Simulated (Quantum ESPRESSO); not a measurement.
# KMgF3 (Pm-3m): modes at Γ and the response to a field, part 2 of 4

Which modes does KMgF3 (Pm-3m) have at the zone centre?

Quantum ESPRESSO 7.5; DFT LDA, scalar-relativistic, plane waves, GBRV ultrasoft pseudopotentials.

So far. Step 2 (A probe with smearing): A gap of 7.0 eV opens on this mesh, so the crystal is taken as an insulator; the start stands at -4.4 GPa. Step 4 (Self-consistent run for the response): The cell stands at 0.058 GPa, close enough for phonons.

## (5) Linear response at Γ

At q = 0 one unit cell holds all displacements; symmetry groups them into irreducible representations that are solved one by one. The response to a field gives ε∞ and the Born charges, which polar modes need.

ph.in

```
phonons
 &inputph
    prefix='x',
    outdir='./tmp',
    fildyn='g.dyn',
    tr2_ph=1.0d-18,
    epsil=.true.,
 /
0.000000000000 0.000000000000 0.000000000000
```

Run with:

```console
OMP_NUM_THREADS=1 mpirun -n 4 ph.x -nk 4 -in ph.in > ph.out
```

Output:

```text
[banners, grids, parts of the stress and lines that vanish by symmetry left out]
[banner, memory and clock lines left out]
Program PHONON v.7.5

     ./tmp/x.save/

     IMPORTANT: XC functional enforced from input :
     Exchange-correlation= PZ
                           (   1   1   0   0   0   0   0)
     Any further DFT definition will be discarded
     Please, verify this is what you really want

     G-vector sticks info

     Reading collected, re-writing distributed wavefunctions in ./tmp/

     Number and degeneracy of irreps per q-point
       N         xq(1)         xq(2)         xq(3)   N irreps
       1   0.000000000   0.000000000   0.000000000       5
        3   3   3   3   3

     Calculation of q =    0.0000000   0.0000000   0.0000000

     phonons

     bravais-lattice index     =            0
     lattice parameter (alat)  =       7.3853  a.u.
     unit-cell volume          =     402.8210 (a.u.)^3
     number of atoms/cell      =            5
     number of atomic types    =            3
     kinetic-energy cut-off    =      55.0000  Ry
     charge density cut-off    =     440.0000  Ry
     convergence threshold     =      1.0E-18
     beta                      =       0.7000
     number of iterations used =            4
     Exchange-correlation= PZ
                           (   1   1   0   0   0   0   0)

     celldm(1)=    7.38534  celldm(2)=    0.00000  celldm(3)=    0.00000
     celldm(4)=    0.00000  celldm(5)=    0.00000  celldm(6)=    0.00000

     crystal axes: (cart. coord. in units of alat)
               a(1) = (  1.0000  0.0000  0.0000 )
               a(2) = (  0.0000  1.0000  0.0000 )
               a(3) = (  0.0000  0.0000  1.0000 )

     reciprocal axes: (cart. coord. in units 2 pi/alat)
               b(1) = (  1.0000  0.0000  0.0000 )
               b(2) = (  0.0000  1.0000  0.0000 )
               b(3) = (  0.0000  0.0000  1.0000 )

     Atoms inside the unit cell:

     Cartesian axes

     site n.  atom      mass           positions (alat units)
        1  K      39.0983   tau(    1) = (    0.50000    0.50000    0.50000  )
        2  Mg     24.3050   tau(    2) = (    0.00000    0.00000    0.00000  )
        3  F      18.9984   tau(    3) = (    0.50000    0.00000    0.00000  )
        4  F      18.9984   tau(    4) = (    0.00000    0.50000    0.00000  )
        5  F      18.9984   tau(    5) = (    0.00000    0.00000    0.50000  )

     Computing dynamical matrix for
                    q = (   0.0000000   0.0000000   0.0000000 )

     49 Sym.Ops. (with q -> -q+G )

     G cutoff =  607.9031  (  62669 G-vectors)     FFT grid: ( 50, 50, 50)
     G cutoff =  303.9515  (  22119 G-vectors)  smooth grid: ( 36, 36, 36)
     number of k points=    35
                       cart. coord. in units 2pi/alat
        k(    1) = (   0.0000000   0.0000000   0.0000000), wk =   0.0039062
        k(    2) = (   0.0000000   0.0000000   0.1250000), wk =   0.0234375
        k(    3) = (   0.0000000   0.0000000   0.2500000), wk =   0.0234375
        [... further k-points left out ...]

     PseudoPot. # 1 for K  read from file:
     ./pseudo/K.upf
     Pseudo is Ultrasoft + core correction, Zval =  9.0

     PseudoPot. # 2 for Mg read from file:
     ./pseudo/Mg.upf
     Pseudo is Ultrasoft, Zval = 10.0

     PseudoPot. # 3 for F  read from file:
     ./pseudo/F.upf
     Pseudo is Ultrasoft, Zval =  7.0

     Mode symmetry, O_h (m-3m)  point group:

     Electric field:
     Dielectric constant
     Born effective charges as d Force / d E

     Atomic displacements:
     There are    5 irreducible representations

     Representation     1      3 modes -  To be done

     Representation     2      3 modes -  To be done

     Representation     3      3 modes -  To be done

     Representation     4      3 modes -  To be done

     Representation     5      3 modes -  To be done

     Alpha used in Ewald sum =   2.8000

     Electric Fields Calculation

      iter #   1   av.it.:   7.5
      thresh= 1.000E-02 alpha_mix =  0.700 |ddv_scf|^2 =  1.063E-08

      [... iterations left out ...]
      iter #   8   av.it.:  15.6
      thresh= 2.171E-10 alpha_mix =  0.700 |ddv_scf|^2 =  2.197E-19

     End of electric fields calculation

          Dielectric constant in cartesian axis

          (       2.156741757       0.000000000       0.000000000 )
          (       0.000000000       2.156741757       0.000000000 )
          (       0.000000000       0.000000000       2.156741757 )

          Effective charges (d Force / dE) in cartesian axis without acoustic sum rule applied (asr)

           atom    1  K     Mean Z*:        1.19331
      Ex  (        1.19331        0.00000        0.00000 )
      Ey  (        0.00000        1.19331        0.00000 )
      Ez  (        0.00000        0.00000        1.19331 )
           atom    2  Mg    Mean Z*:        1.98472
      Ex  (        1.98472        0.00000        0.00000 )
      Ey  (        0.00000        1.98472        0.00000 )
      Ez  (        0.00000        0.00000        1.98472 )
           atom    3  F     Mean Z*:       -1.05708
      Ex  (       -1.24076        0.00000        0.00000 )
      Ey  (        0.00000       -0.96523        0.00000 )
      Ez  (        0.00000        0.00000       -0.96523 )
           atom    4  F     Mean Z*:       -1.05708
      Ex  (       -0.96523        0.00000        0.00000 )
      Ey  (        0.00000       -1.24076        0.00000 )
      Ez  (        0.00000        0.00000       -0.96523 )
           atom    5  F     Mean Z*:       -1.05708
      Ex  (       -0.96523        0.00000        0.00000 )
      Ey  (        0.00000       -0.96523        0.00000 )
      Ez  (        0.00000        0.00000       -1.24076 )

          Effective charges Sum: Mean:        0.00681
              0.00681        0.00000        0.00000
              0.00000        0.00681        0.00000
              0.00000        0.00000        0.00681

          Effective charges (d Force / dE) in cartesian axis with asr applied:
           atom    1  K     Mean Z*:        1.19195
      E*x (        1.19195        0.00000        0.00000 )
      E*y (        0.00000        1.19195        0.00000 )
      E*z (        0.00000        0.00000        1.19195 )
           atom    2  Mg    Mean Z*:        1.98336
      E*x (        1.98336        0.00000        0.00000 )
      E*y (        0.00000        1.98336        0.00000 )
      E*z (        0.00000        0.00000        1.98336 )
           atom    3  F     Mean Z*:       -1.05844
      E*x (       -1.24212        0.00000        0.00000 )
      E*y (        0.00000       -0.96660        0.00000 )
      E*z (        0.00000        0.00000       -0.96660 )
           atom    4  F     Mean Z*:       -1.05844
      E*x (       -0.96660        0.00000        0.00000 )
      E*y (        0.00000       -1.24212        0.00000 )
      E*z (        0.00000        0.00000       -0.96660 )
           atom    5  F     Mean Z*:       -1.05844
      E*x (       -0.96660        0.00000        0.00000 )
      E*y (        0.00000       -0.96660        0.00000 )
      E*z (        0.00000        0.00000       -1.24212 )

     Representation #   1 modes #   1   2   3

     Self-consistent Calculation

      iter #   1   av.it.:   7.7
      thresh= 1.000E-02 alpha_mix =  0.700 |ddv_scf|^2 =  5.028E-07

      [... iterations left out ...]
      iter #   8   av.it.:  15.3
      thresh= 5.260E-10 alpha_mix =  0.700 |ddv_scf|^2 =  6.350E-20

     End of self-consistent calculation

     Convergence has been achieved

     Representation #   2 modes #   4   5   6

     Self-consistent Calculation

      iter #   1   av.it.:   7.6
      thresh= 1.000E-02 alpha_mix =  0.700 |ddv_scf|^2 =  9.775E-07

      [... iterations left out ...]
      iter #   8   av.it.:  15.1
      thresh= 9.396E-10 alpha_mix =  0.700 |ddv_scf|^2 =  9.762E-19

     End of self-consistent calculation

     Convergence has been achieved

     Representation #   3 modes #   7   8   9

     Self-consistent Calculation

      iter #   1   av.it.:   7.1
      thresh= 1.000E-02 alpha_mix =  0.700 |ddv_scf|^2 =  4.524E-07

      [... iterations left out ...]
      iter #   7   av.it.:  15.6
      thresh= 4.895E-10 alpha_mix =  0.700 |ddv_scf|^2 =  7.308E-19

     End of self-consistent calculation

     Convergence has been achieved

     Representation #   4 modes #  10  11  12

     Self-consistent Calculation

      iter #   1   av.it.:   7.8
      thresh= 1.000E-02 alpha_mix =  0.700 |ddv_scf|^2 =  5.032E-07

      [... iterations left out ...]
      iter #   8   av.it.:  16.0
      thresh= 1.392E-10 alpha_mix =  0.700 |ddv_scf|^2 =  2.520E-20

     End of self-consistent calculation

     Convergence has been achieved

     Representation #   5 modes #  13  14  15

     Self-consistent Calculation

      iter #   1   av.it.:   7.6
      thresh= 1.000E-02 alpha_mix =  0.700 |ddv_scf|^2 =  2.565E-07

      [... iterations left out ...]
      iter #   6   av.it.:  15.4
      thresh= 2.619E-10 alpha_mix =  0.700 |ddv_scf|^2 =  1.510E-19

     End of self-consistent calculation

     Convergence has been achieved

     Number of q in the star =    1
     List of q in the star:
          1   0.000000000   0.000000000   0.000000000

          Dielectric constant in cartesian axis

          (       2.156741757       0.000000000       0.000000000 )
          (       0.000000000       2.156741757       0.000000000 )
          (       0.000000000       0.000000000       2.156741757 )

          Effective charges (d Force / dE) in cartesian axis without acoustic sum rule applied (asr)

           atom    1  K     Mean Z*:        1.19331
      Ex  (        1.19331        0.00000        0.00000 )
      Ey  (        0.00000        1.19331        0.00000 )
      Ez  (        0.00000        0.00000        1.19331 )
           atom    2  Mg    Mean Z*:        1.98472
      Ex  (        1.98472        0.00000        0.00000 )
      Ey  (        0.00000        1.98472        0.00000 )
      Ez  (        0.00000        0.00000        1.98472 )
           atom    3  F     Mean Z*:       -1.05708
      Ex  (       -1.24076        0.00000        0.00000 )
      Ey  (        0.00000       -0.96523        0.00000 )
      Ez  (        0.00000        0.00000       -0.96523 )
           atom    4  F     Mean Z*:       -1.05708
      Ex  (       -0.96523        0.00000        0.00000 )
      Ey  (        0.00000       -1.24076        0.00000 )
      Ez  (        0.00000        0.00000       -0.96523 )
           atom    5  F     Mean Z*:       -1.05708
      Ex  (       -0.96523        0.00000        0.00000 )
      Ey  (        0.00000       -0.96523        0.00000 )
      Ez  (        0.00000        0.00000       -1.24076 )

          Effective charges Sum: Mean:        0.00681
              0.00681        0.00000        0.00000
              0.00000        0.00681        0.00000
              0.00000        0.00000        0.00681

          Effective charges (d Force / dE) in cartesian axis with asr applied:
           atom    1  K     Mean Z*:        1.19195
      E*x (        1.19195        0.00000        0.00000 )
      E*y (        0.00000        1.19195        0.00000 )
      E*z (        0.00000        0.00000        1.19195 )
           atom    2  Mg    Mean Z*:        1.98336
      E*x (        1.98336        0.00000        0.00000 )
      E*y (        0.00000        1.98336        0.00000 )
      E*z (        0.00000        0.00000        1.98336 )
           atom    3  F     Mean Z*:       -1.05844
      E*x (       -1.24212        0.00000        0.00000 )
      E*y (        0.00000       -0.96660        0.00000 )
      E*z (        0.00000        0.00000       -0.96660 )
           atom    4  F     Mean Z*:       -1.05844
      E*x (       -0.96660        0.00000        0.00000 )
      E*y (        0.00000       -1.24212        0.00000 )
      E*z (        0.00000        0.00000       -0.96660 )
           atom    5  F     Mean Z*:       -1.05844
      E*x (       -0.96660        0.00000        0.00000 )
      E*y (        0.00000       -0.96660        0.00000 )
      E*z (        0.00000        0.00000       -1.24212 )

     Diagonalizing the dynamical matrix

     q = (    0.000000000   0.000000000   0.000000000 )

 **************************************************************************
     freq (    1) =      -0.366862 [THz] =     -12.237193 [cm-1]
     freq (    2) =      -0.366862 [THz] =     -12.237193 [cm-1]
     freq (    3) =      -0.366862 [THz] =     -12.237193 [cm-1]
     freq (    4) =       4.672963 [THz] =     155.873279 [cm-1]
     freq (    5) =       4.672963 [THz] =     155.873279 [cm-1]
     freq (    6) =       4.672963 [THz] =     155.873279 [cm-1]
     freq (    7) =       5.558349 [THz] =     185.406560 [cm-1]
     freq (    8) =       5.558349 [THz] =     185.406560 [cm-1]
     freq (    9) =       5.558349 [THz] =     185.406560 [cm-1]
     freq (   10) =       8.564342 [THz] =     285.675698 [cm-1]
     freq (   11) =       8.564342 [THz] =     285.675698 [cm-1]
     freq (   12) =       8.564342 [THz] =     285.675698 [cm-1]
     freq (   13) =      15.513019 [THz] =     517.458599 [cm-1]
     freq (   14) =      15.513019 [THz] =     517.458599 [cm-1]
     freq (   15) =      15.513019 [THz] =     517.458599 [cm-1]
 **************************************************************************

     Mode symmetry, O_h (m-3m)  point group:

     freq (   1-   3) =        -12.2  [cm-1]   --> T_1u G_15  G_4- I
     freq (   4-   6) =        155.9  [cm-1]   --> T_1u G_15  G_4- I
     freq (   7-   9) =        185.4  [cm-1]   --> T_2u G_25  G_5-
     freq (  10-  12) =        285.7  [cm-1]   --> T_1u G_15  G_4- I
     freq (  13-  15) =        517.5  [cm-1]   --> T_1u G_15  G_4- I
```

Elapsed: 10 min, on 4 MPI ranks of Intel Xeon Platinum 8259CL at 2.50GHz (Skylake/Cascade Lake), shared host; 40 min of CPU time.

Read from the output:

| Quantity | Value |
| --- | --- |
| miss of the charge sum rule | 0.006810 e |
| largest acoustic frequency at the zone centre before the sum rule | -12.24 cm⁻¹ |
| highest optical zone-centre mode (no LO-TO term) | 517.5 cm⁻¹ |
| lowest optical zone-centre mode | 155.9 cm⁻¹ |
| mean high-frequency dielectric constant | 2.157 |
| largest Born charge in size (third of the trace) | 1.985 e |

Born charge (rows field, columns displacement), before the sum rule (e), principal values of the symmetric part by kind of site:

| atom | atoms with these values | low | middle | high | mean |
| --- | --- | --- | --- | --- | --- |
| K1 | 1 | 1.19 | 1.19 | 1.19 | 1.19 |
| Mg2 | 1 | 1.98 | 1.98 | 1.98 | 1.98 |
| F3 | 3 | -1.24 | -0.97 | -0.97 | -1.06 |

In full for Mg2:

```
1.98 0.00 0.00
0.00 1.98 0.00
0.00 0.00 1.98
```

High-frequency dielectric tensor:

```
2.16 0.00 0.00
0.00 2.16 0.00
0.00 0.00 2.16
```

The acoustic modes at Γ come out as far as 12.2 cm⁻¹ from zero, where they should vanish, a sizeable error of basis and grid; the Born charges miss their sum rule by 0.0068 e, which is good.

## (6) Zone-centre analysis

A rigid shift of the crystal must cost nothing, but grids and finite bases break this; the acoustic sum rule is imposed before the matrix is diagonalised again. With Born charges the intensities follow, and the static dielectric tensor.

dynmat.in

```
 &input
    fildyn='g.dyn',
    asr='simple',
    fileig='dynmat.eig',
    lperm=.true.,
 /
```

Run with:

```console
dynmat.x -in dynmat.in > dynmat.out
```

Output:

```text
[banner, memory and clock lines left out]
Program DYNMAT v.7.5

     Reading Dynamical Matrix from file g.dyn
     ...Force constants read
     ...epsilon and Z* read
     A direction for q was not specified:TO-LO splitting will be absent

     Polarizability (A^3 units)
     multiply by 0.721719 for Clausius-Mossotti correction
         5.494675    0.000000    0.000000
         0.000000    5.494675    0.000000
         0.000000    0.000000    5.494675

     IR activities are in (D/A)^2/amu units

# mode   [cm-1]    [THz]      IR
    1     -0.00   -0.0000    0.0000
    2     -0.00   -0.0000    0.0000
    3     -0.00   -0.0000    0.0000
    4    156.22    4.6832    1.8004
    5    156.22    4.6832    1.8004
    6    156.22    4.6832    1.8004
    7    185.92    5.5738    0.0000
    8    185.92    5.5738    0.0000
    9    185.92    5.5738    0.0000
   10    286.01    8.5744    2.8300
   11    286.01    8.5744    2.8300
   12    286.01    8.5744    2.8300
   13    517.63   15.5183    4.0847
   14    517.63   15.5183    4.0847
   15    517.63   15.5183    4.0847

Electronic dielectric permittivity tensor (relative, adimensional)
         2.156742    0.000000    0.000000
         0.000000    2.156742    0.000000
         0.000000    0.000000    2.156742

 ... with zone-center polar mode contributions
         6.573644   -0.000000    0.000000
        -0.000000    6.573644   -0.000000
         0.000000   -0.000000    6.573644

[end of the log left out, with the tail of the file of modes that dynmat.x writes under the same name]
```

Elapsed: 0.61 s, on 1 thread.

Numbers from this step:

* highest optical zone-centre mode (no LO-TO term): 517.6 cm⁻¹
* lowest optical zone-centre mode: 156.2 cm⁻¹
* mean static dielectric constant: 6.574

Unit eigenvectors of the mass-weighted matrix after the sum rule; no LO-TO term. Modes at Γ, with each element's share of the kinetic energy:

| mode | frequency (cm⁻¹) | symmetry | K % | Mg % | F % |
| --- | --- | --- | --- | --- | --- |
| 1 | 0.0 | acoustic | 32 | 20 | 47 |
| 2 | 0.0 | acoustic | 32 | 20 | 47 |
| 3 | 0.0 | acoustic | 32 | 20 | 47 |
| 4 | 156.2 | T1u | 67 | 5 | 28 |
| 5 | 156.2 | T1u | 67 | 5 | 28 |
| 6 | 156.2 | T1u | 67 | 5 | 28 |
| 7 | 185.9 | T2u | 0 | 0 | 100 |
| 8 | 185.9 | T2u | 0 | 0 | 100 |
| 9 | 185.9 | T2u | 0 | 0 | 100 |
| 10 | 286.0 | T1u | 1 | 41 | 58 |
| 11 | 286.0 | T1u | 1 | 41 | 58 |
| 12 | 286.0 | T1u | 1 | 41 | 58 |
| 13 | 517.6 | T1u | 0 | 33 | 67 |
| 14 | 517.6 | T1u | 0 | 33 | 67 |
| 15 | 517.6 | T1u | 0 | 33 | 67 |

Displacements in mode 6 (156.2 cm⁻¹), the largest set to 1:
```
K1   0.04  0.16  1.00
Mg2 -0.01 -0.06 -0.36
F3  -0.02 -0.09 -0.57
F4  -0.02 -0.07 -0.57
F5  -0.02 -0.09 -0.45
```

Displacements in mode 11 (286.0 cm⁻¹), the largest set to 1:
```
K1   0.00  0.02 -0.11
Mg2 -0.01 -0.14  1.00
F3  -0.01  0.12 -0.84
F4   0.01 -0.09 -0.84
F5   0.01  0.12  0.63
```

Degenerate modes summed, no LO-TO term. Infrared lines, with heights relative to the strongest:

| position (cm⁻¹) | lines merged | label | IR intensity, relative |
| --- | --- | --- | --- |
| 156 | 3 | T1u | 44 |
| 186 | 3 | T2u | 0.0 |
| 286 | 3 | T1u | 69 |
| 518 | 3 | T1u | 100 |

Static dielectric tensor (ions relaxed, fixed cell):

```
6.57 0.00 0.00
0.00 6.57 0.00
0.00 0.00 6.57
```

The rule also moves an optical mode by 0.5 cm⁻¹.

## (7) Modes along a direction of q (1 0 0)

A longitudinal polar mode sets up a macroscopic field that stiffens it; the term hangs on the direction from which q goes to zero.

dynmat.in

```
 &input
    fildyn='g.dyn',
    asr='simple',
    fileig='dynmat.eig',
    q(1)=1.0,
    q(2)=0.0,
    q(3)=0.0,
 /
```

Run with:

```console
dynmat.x -in dynmat.in > dynmat.out
```

Output:

```text
[banner, memory and clock lines left out]
Program DYNMAT v.7.5

     Reading Dynamical Matrix from file g.dyn
     ...Force constants read
     ...epsilon and Z* read

     Polarizability (A^3 units)
     multiply by 0.721719 for Clausius-Mossotti correction
         5.494675    0.000000    0.000000
         0.000000    5.494675    0.000000
         0.000000    0.000000    5.494675

     IR activities are in (D/A)^2/amu units

# mode   [cm-1]    [THz]      IR
    1     -0.00   -0.0000    0.0000
    2     -0.00   -0.0000    0.0000
    3      0.00    0.0000    0.0000
    4    156.22    4.6832    1.8004
    5    156.22    4.6832    1.8004
    6    185.92    5.5738    0.0000
    7    185.92    5.5738    0.0000
    8    185.92    5.5738    0.0000
    9    192.70    5.7771    0.2891
   10    286.01    8.5744    2.8300
   11    286.01    8.5744    2.8300
   12    349.62   10.4815    1.7255
   13    517.63   15.5183    4.0847
   14    517.63   15.5183    4.0847
   15    599.30   17.9666    6.7006

[end of the log left out, with the tail of the file of modes that dynmat.x writes under the same name]
```

It took 0.61 s on 1 thread.

Read from the output:

```
highest mode moved by the LO-TO term : 599.3 cm⁻¹
```

Zone-centre frequencies as printed; negative means imaginary. Modes:

| mode | frequency (cm⁻¹) |
| --- | --- |
| 1 | 0 |
| 2 | 0 |
| 3 | 0 |
| 4 | 156.2 |
| 5 | 156.2 |
| 6 | 185.9 |
| 7 | 185.9 |
| 8 | 185.9 |
| 9 | 192.7 |
| 10 | 286 |
| 11 | 286 |
| 12 | 349.6 |
| 13 | 517.6 |
| 14 | 517.6 |
| 15 | 599.3 |

The field moves 3 modes; the highest of them now lies at 599 cm⁻¹, where the highest that moved away lay at 518.

(Part 2 of 4 ends here.)

[Host names and launcher messages were left out of these logs when they were recorded.]

[Logs are printed without paths, hosts, clocks, repeated set-up lines and the standing remarks that a program may print on its own settings, such as how far it seeks lower states.]

[Hosts, paths, dates, database ids (printed as entryN), source tags and the programs' standing remarks are cut or masked in the printed files.]
